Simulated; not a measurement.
# NaH/NaF: band offsets and transmission through a thin layer, part 6 of 6

Is the second crystal in NaH/NaF a barrier for electrons, for holes, or both? The lead is NaH rock salt(001) and the layer set into it NaF rock salt(001), on a common net of side 3.422 Å (+0.0 % and +3.0 % against typed lattice constants near PBE's). Layer spacings come from each crystal relaxed along the normal on that net, and the joins take the mean spacing. The first steps treat the bulk crystals alone. PBEsol has lattice constants of its own, so the true strain differs.

PBEsol DFT, plane waves, PAW files (the session's first sound run).

So far. Step 11 (Band offsets): The valence offset is -2.81 eV. Inside the windows the averaged potential varies by 2.0e-4 eV at most, within the program's limit of 0.03 eV. By hand: the valence edge lies -0.107 eV from the mean potential in the first crystal and -1.486 eV in the second, and the means differ by -1.428 eV across the join, so the offset is (-1.486) − (-0.107) + (-1.428) = -2.807 eV. Step 13 (Relaxation): The largest force component on a free atom ends at 0.025 eV/Å.

### Step 14. T(E) with relaxed joins, stack NaH 8 / NaF 3, barrier thickness 6.87 Å (continued)

Level of this step: PBEsol DFT, plane waves, PAW files; ballistic transmission by layer matching, the first crystal as both leads.

One spin. Table of transmission, mean over the listed wavevectors by energy, zero at the highest filled level on the SCF mesh:

```
energy (eV)  transmission, mean over the listed wavevectors
      -1.50                                         0.00272
      -1.32                                         0.00217
      -1.14                                         0.00174
      -0.96                                         0.00138
      -0.78                                         0.00107
      -0.51                                          6.5e-4
      -0.33                                          3.8e-4
      -0.15                                          8.9e-5
       0.03                                               0
       0.21                                               0
       0.39                                               0
       0.57                                               0
       0.75                                               0
       0.93                                               0
       1.20                                               0
       1.38                                               0
       1.56                                               0
       1.74                                               0
       1.92                                               0
       2.10                                               0
       2.28                                               0
       2.46                                               0
       2.64                                               0
       2.82                                               0
       3.09                                               0
       3.27                                               0
       3.45                                               0
       3.63                                          2.3e-6
       3.81                                          3.4e-5
       3.99                                          5.8e-5
       4.17                                          7.8e-5
       4.35                                          9.9e-5
       4.53                                          1.2e-4
       4.80                                           0.219
       4.98                                           0.298
       5.16                                           0.356
       5.34                                           0.405
       5.52                                           0.444
```

At the listed wavevectors the lead's channels close after -0.15 eV and open again at +3.63 eV (grid energies). At +3.83 eV, 0.2 eV over the upper of these grid energies, the mean transmission is 3.7e-5, and at -0.35 eV it is 4.1e-4. In the worse lead the potential repeats within 0.3 meV, which the program lets pass.

### Step 15. A check of the settings

This step: PBEsol DFT, plane waves, PAW files; ballistic transmission by layer matching, the first crystal as both leads; changed: total_charge = -1.

System of this step: NaH (8) / NaF (2). The cell holds 20 atoms: 8 H, 10 Na and 2 F. Cell: a = 3.422 Å, b = 3.422 Å, c = 23.610 Å, α = 90.0°, β = 90.0°, γ = 90.0°. Regions: 0: NaH, 16 atoms (8 H and 8 Na); 1: NaF, 4 atoms (2 F and 2 Na). The structure's axis is c. The cell carries charge −1.

This run repeats an earlier one, its twin (the barrier run, NaH 8 / NaF 2), with one setting changed (total_charge; files written aside). It is meant to test what a charged cell does. Where the input is shown as a difference, that is against the step before, not the twin.

The input, input.yaml:

```yaml
crystal:
  lattice:
    - [3.422, 0.0, 0.0]
    - [0.0, 3.422, 0.0]
    - [0.0, 0.0, 23.6100137115]
  atoms:
    - { symbol: H, position: [0.0, 0.0, 0.0] }
    - { symbol: Na, position: [0.5, 0.5, 0.0] }
    - { symbol: H, position: [0.5, 0.5, 0.1009318029] }
    - { symbol: Na, position: [0.0, 0.0, 0.1009318029] }
    - { symbol: H, position: [0.0, 0.0, 0.2018636058] }
    - { symbol: Na, position: [0.5, 0.5, 0.2018636058] }
    - { symbol: H, position: [0.5, 0.5, 0.3027954087] }
    - { symbol: Na, position: [0.0, 0.0, 0.3027954087] }
    - { symbol: H, position: [0.0, 0.0, 0.4037272116] }
    - { symbol: Na, position: [0.5, 0.5, 0.4037272116] }
    - { symbol: H, position: [0.5, 0.5, 0.5046590145] }
    - { symbol: Na, position: [0.0, 0.0, 0.5046590145] }
    - { symbol: H, position: [0.0, 0.0, 0.6055908174] }
    - { symbol: Na, position: [0.5, 0.5, 0.6055908174] }
    - { symbol: H, position: [0.5, 0.5, 0.7065226203] }
    - { symbol: Na, position: [0.0, 0.0, 0.7065226203] }
    - { symbol: F, position: [0.0, 0.0, 0.805124916] }
    - { symbol: Na, position: [0.5, 0.5, 0.805124916] }
    - { symbol: F, position: [0.5, 0.5, 0.9013977044] }
    - { symbol: Na, position: [0.0, 0.0, 0.9013977044] }
kpoints:
  mp_grid: { grid: [8, 8, 1] }
scf:
  occupations: { method: fixed }
  max_iter: 120
hamiltonian:
  xc: pbesol
output:
  eigenvalues: true
  transmission:
    leads: [[6, 8]]
    kpoints: [[0.0, 0.0], [0.0, 0.5]]
    e_range: [-1.5, 5.6]
    de: 0.09
  write_potential: true
  write_density: true
  volumetric_format: npy
total_charge: -1
```

On the command line:

```bash
$ dft run input.yaml --threads 4 --pin off --max-ram 8192MiB --backend cpu --events-out ev --progress --plain --runs-dir out
```

Numbers of over 12 decimals in the logs are rounded to 6 here.

The log of the run:

```text
Error: inconsistent input (scf.occupations.method, magnetization): a σ = 0 step fill (method: fixed, or a smearing width below the step floor) cannot realise an odd electron count (113) without a locked total moment — the per-k integer fill puts the same N_el/2 bands in each spin channel; set magnetization.spin_polarized: true with magnetization.spin_locking.lock_magnetization: hard and an odd magnetization.initial_magnetization (the unpaired electron then fills one channel), or use a smearing method with a finite width, such as fermi_dirac
```

The job ended after 0.06 s (4 threads of Arm Neoverse V2, shared host; peak memory 0.076 GiB).

The input was rejected at the start.

The program's message: “Error: inconsistent input (scf.occupations.method, magnetization): a σ = 0 step fill (method: fixed, or a smearing width below the step floor) cannot realise an odd electron count (113) without a lock …”

### Step 16. Results

| Property | Result |
| --- | --- |
| valence-band offset (barrier less lead) | -2.81 eV |
| conduction-band offset (barrier less lead) | -0.545 eV |

In words: On joins as laid the valence offset is -2.81 eV and the conduction offset -0.55 eV. The gaps are staggered (type II): the layer blocks holes and collects electrons. Relaxing the joins moves the cell's gap from 3.56 to 3.45 eV. The offsets join the lowest edges, whatever their valley, so carriers of one wavevector can meet a higher barrier. A semilocal functional narrows gaps, and that error enters the offsets. The transmission is the mean over the listed wavevectors alone, without spin-orbit coupling.

[Logs are printed without paths, hosts, clocks, repeated set-up lines and the standing remarks that a program may print on its own settings, such as how far it seeks lower states.]

[Hosts, paths, dates, database ids (printed as entryN), source tags and the programs' standing remarks are cut or masked in the printed files.]
